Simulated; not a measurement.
Records of electronic-structure calculations.

## Simulated STM of 1T-MnI2, 2 layers, AB

The cell holds 6 atoms: 4 I and 2 Mn. Cell: a = 4.075 Å, b = 4.075 Å, c = 27.085 Å, α = 90.0°, β = 90.0°, γ = 120.0°. Vacuum lies along c.

- method: plane-wave DFT, PBE-D3(BJ), built-in PAW; Tersoff-Hamann images (and 3 further levels or steps)
- program: unnamed code
- settings of one run: cutoff 420 eV, 18×18×1 k-mesh, smearing width 0.05 eV, collinear spin, surface 1T-MnI2, 2 layers, AB, biases (-0.8, -2, -3, 0.8, 2, 3) V, heights (2.5, 4) Å, starting moments 0.11 4.43 0.11 -0.11 -4.43 -0.11 μB
- cost: 6 runs, 23 min in all on 4 threads of Arm Neoverse N1, shared host (the runs of this entry)
- notes: The run is spin-polarised, with a total moment of 0.00 μB a cell (absolute 9.96). The program’s warnings: stability check not made and xc potential rough in thin density. Spin-orbit coupling is left out, which matters for the bands of elements this heavy.
- filled states, sample bias -0.8 V, setpoint the mean density at 2.5 Å: corrugation 0.77 Å, highest 0.9 Å off the nearest upper atom (I)
- filled states, sample bias -0.8 V, setpoint the mean density at 4 Å: corrugation 0.20 Å, highest 0.8 Å off the nearest upper atom (I)
- filled states, sample bias -2 V, setpoint the mean density at 2.5 Å: corrugation 0.81 Å, highest over I
- filled states, sample bias -2 V, setpoint the mean density at 4 Å: corrugation 0.33 Å, highest over I
- filled states, sample bias -3 V, setpoint the mean density at 2.5 Å: corrugation 0.98 Å, highest over I
- filled states, sample bias -3 V, setpoint the mean density at 4 Å: corrugation 0.36 Å, highest over I
- empty states, sample bias +0.8 V, setpoint the mean density at 4 Å: corrugation 0.53 Å, highest over I
- empty states, sample bias +2 V, setpoint the mean density at 2.5 Å: corrugation 0.61 Å, highest over I
- empty states, sample bias +2 V, setpoint the mean density at 4 Å: corrugation 0.17 Å, highest over I
- empty states, sample bias +3 V, setpoint the mean density at 2.5 Å: corrugation 0.35 Å, highest over I
- empty states, sample bias +3 V, setpoint the mean density at 4 Å: corrugation 0.070 Å, highest 2.4 Å off the nearest upper atom (I)

The bright spots lie over a point to the side of I or, by bias and height, over I in the filled states and over I or, by bias and height, over a site between the upper atoms in the empty states, with corrugations from 0.070 to 0.98 Å. Between 3 and 5 Å the density falls as exp(−2κz) with κ from 0.90 to 1.41 Å⁻¹, so the current drops by a factor of 6.0 to 17 per ångström.

[Hosts, paths, dates, database ids (printed as entryN), source tags and the programs' standing remarks are cut or masked in the printed files.]
